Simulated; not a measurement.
# A defect in a wire: InAs wire along [110], 2 atoms a period, H-terminated, Co and Co in place of neighbours In and As, part 2 of 5

Wanted: the relaxed defect and the transmission past it, beside the channels of the perfect wire.

DFT PBE, plane waves, PAW; relaxation of a wire's period (the session's first sound run).

So far. Step 2 (The relaxed wire): The cell's length comes to 4.531 Å with spin left out.

**3. The wire at its relaxed period**

This step: DFT PBE, plane waves, PAW; channels and complex bands of a perfect wire.

At the relaxed period the Bloch states of the perfect wire are found at each energy: those that move forward count the open channels, and those that decay describe how a disturbance dies away inside the wire itself. An energy step of 0.035 eV is under the 0.039 eV that the program asks for its thermal average at 300 K.

The input, input.yaml:

```yaml
crystal:
  lattice:
    - [10.27, 0.0, 0.0]
    - [0.0, 9.707, 0.0]
    - [0.0, 0.0, 4.5307204852]
  atoms:
    - { symbol: H, position: [0.347768556, 0.660772766, 0.0] }
    - { symbol: In, position: [0.420752093, 0.499985981, 0.0] }
    - { symbol: As, position: [0.566915626, 0.499985981, 0.5] }
    - { symbol: H, position: [0.664873717, 0.382970602, 0.5] }
    - { symbol: H, position: [0.664873717, 0.617001359, 0.5] }
    - { symbol: H, position: [0.347768556, 0.339199195, 0.0] }
kpoints:
  mp_grid: { grid: [1, 1, 18] }
scf:
  occupations: { method: fermi_dirac, width: 0.05 }
hamiltonian:
  xc: pbe
output:
  transmission:
    e_range: [-1.26, 1.26]
    de: 0.035
    kmesh: [1, 1]
    reduced_basis: true
    leads: [[0, 0]]
basis:
  ecutwfc: "350 eV"
```

On the command line:

```console
$ dft run input.yaml --threads 4 --pin off --max-ram 16384MiB --backend cpu --events-out ev --progress --plain --runs-dir out
```

Numbers of over 12 decimals in the logs are rounded to 6 here.

The program printed:

```text
Warning: basis.ecutwfc = 350 eV is below the records' recommended 420 eV, and the density's cutoff is lower with it unless basis.ecutrho_ratio is high enough to keep the records' density cutoff: compare with a run at a higher cutoff
[...]
Crystal: 6 atoms, lattice volume = 451.672 Å³
Basis set: ecut = 350 eV, 6719 PW (Γ)
Bands: 22, of which v1, the nominal top of the filled ones, is band 16 counted from 1 (15 counted from 0)
Symmetry: 4 space group operations
[...]
k-points: 10 of 18
[...]
SCF iter   1: F=—  HF=-10516.358514 eV  |F-HF|=—  |Δ(HF+E_count)|=         —  Δρ=1.66e-3  dr2=3.72e-2  ethr=1.77e-3  ⟨swp⟩=6.8  Hψ=1262  notcnv=0
[...]
SCF iter   6: F=-10516.356083 eV  HF=-10516.356083 eV  |F-HF|=1.99e-7  |Δ(HF+E_count)|=   3.40e-7  Δρ=4.27e-6  dr2=6.62e-8  ethr=3.13e-10  ⟨swp⟩=10.1  Hψ=974  notcnv=0
SCF 1 converged in 6 iterations: F = -10516.356083 eV  dr2 = 6.62e-8
[...]
transmission: 6 of 36 steps passed
transmission: 12 of 36 steps passed
[...]
transmission: 36 of 36 steps passed
Second SCF, for the conductance: iteration 1, dr2 7.015e-8 eV
Second SCF, for the conductance: iteration 2, dr2 1.405e-8 eV
transmission: 6 of 36 steps passed
transmission: 12 of 36 steps passed
[...]
transmission: 36 of 36 steps passed
SCF converged after 6 iterations
Free energy (F): -10516.356083 eV
[...]
Internal energy: -10516.356083 eV  (E = F + TS)
E sigma→0 (E₀):  -10516.356083 eV
Fermi energy:    -2.624933 eV
[...]
--- Band table (eV; the first three rows and the last of 10) ---
  k-point 0: bands = [... 12 lower, -7.9795, -5.5266, -5.3969, -4.2957, -0.9756, 0.5455, 0.8237, 0.9161, ... 2 higher]
  k-point 1: bands = [... 12 lower, -7.9752, -5.5679, -5.3948, -4.3490, -0.8439, 0.5378, 0.8286, 0.9233, ... 2 higher]
  k-point 2: bands = [... 12 lower, -7.9627, -5.6927, -5.3893, -4.4697, -0.4954, 0.5075, 0.8419, 0.9518, ... 2 higher]
  k-point 9: bands = [... 12 lower, -7.8321, -6.8540, -5.3344, -4.8958, 0.0508, 0.8378, 0.9348, 2.0669, ... 2 higher]
--- Transmission ---
  basis      : 731 plane waves across, 6 finite elements along
  points     : 1, standing for a mesh of 1 x 1
  filling    : by a second SCF (2 iterations) under fermi_dirac of width 0.025852 eV on a mesh of 1 x 1 x 36, whose Fermi level is -2.629819 eV
  energies   : 73 from -1.260000 to 1.260000 eV about the Fermi level, 0.035000 eV apart; the leads are filled to 0.000000 eV, and channels, transmission and decay are at 0.000000 eV
  crystal 0  : H4In1As1, at the sites [0, 0], period 4.5307 Å: whole cells are its period
    offset         : up to 0.0000 Å between an atom of the period and one for which it stands
    channels       : 0.000000e0 a spin
    conductance    : none, crystal 0 has no channel at the energies, or these end too early or step too widely for 300 K: set another output.transmission.e_range or a lower de, or, where they end at an eighth of basis.ecutwfc, a higher one
    slowest decay  : 0.2076 /Å at (0.0000, 0.0000)
```

Run time: 2.7 min. Hardware: 4 threads of Arm Neoverse N1, shared host; peak memory 0.84 GiB.

Reading the cycles: dr2 is the Hartree energy of the density residual (eV), the measure of convergence; HF is the Harris–Foulkes estimate of the energy, which meets the free energy F at convergence.

Numbers from this step:

- channels at the energy nearest the Fermi level, one spin: 0
- slowest decay in the lead at the energy nearest the Fermi level: 0.2076 Å⁻¹
- band gap: 3.320 eV

The open channels of the lead, one spin stays at 0 for energy from -1.26 to 1.26 eV.

The slowest values at each energy, most degenerate partners merged, listed up to 1.5 1/Å. Im kz of the slowest decaying states against energy, zero at the Fermi level:

```csv
energy (eV),decay 1 (Å⁻¹),decay 2 (Å⁻¹),decay 3 (Å⁻¹),decay 4 (Å⁻¹)
-1.26,0.165,0.592,0.777,1.13
-1.16,0.177,0.595,0.778,1.12
-1.05,0.186,0.597,0.779,1.11
-0.94,0.193,0.598,0.780,1.09
-0.84,0.199,0.598,0.780,1.08
-0.77,0.202,0.597,0.779,1.07
-0.67,0.205,0.596,0.778,1.06
-0.56,0.208,0.594,0.777,1.05
-0.46,0.210,0.592,0.775,1.03
-0.35,0.210,0.589,0.773,1.02
-0.24,0.210,0.585,0.771,1.00
-0.14,0.210,0.581,0.768,0.990
-0.04,0.208,0.576,0.764,0.976
0.00,0.208,0.575,0.763,0.972
0.04,0.207,0.573,0.762,0.967
0.14,0.204,0.568,0.758,0.952
0.24,0.201,0.562,0.754,0.937
0.35,0.197,0.555,0.750,0.922
0.46,0.193,0.549,0.745,0.907
0.56,0.187,0.541,0.740,0.891
0.67,0.181,0.533,0.735,0.875
0.77,0.174,0.525,0.729,0.859
0.84,0.169,0.519,0.725,0.848
0.94,0.160,0.510,0.719,0.831
1.05,0.150,0.501,0.712,0.814
1.16,0.138,0.490,0.706,0.796
1.26,0.124,0.479,0.698,0.778
```

By hand: a barrier of this wire, of length L, would pass T ∝ exp(−2κL) at this energy; with κ = 0.208 Å⁻¹ one decade takes ln 10 / (2κ) = 5.55 Å.

At the computed energy nearest the Fermi level there are 0 channels a spin; the gap is 3.32 eV.

[end of part 2 of 5]

[Logs are printed without paths, hosts, clocks, repeated set-up lines and the standing remarks that a program may print on its own settings, such as how far it seeks lower states.]

[Hosts, paths, dates, database ids (printed as entryN), source tags and the programs' standing remarks are cut or masked in the printed files.]
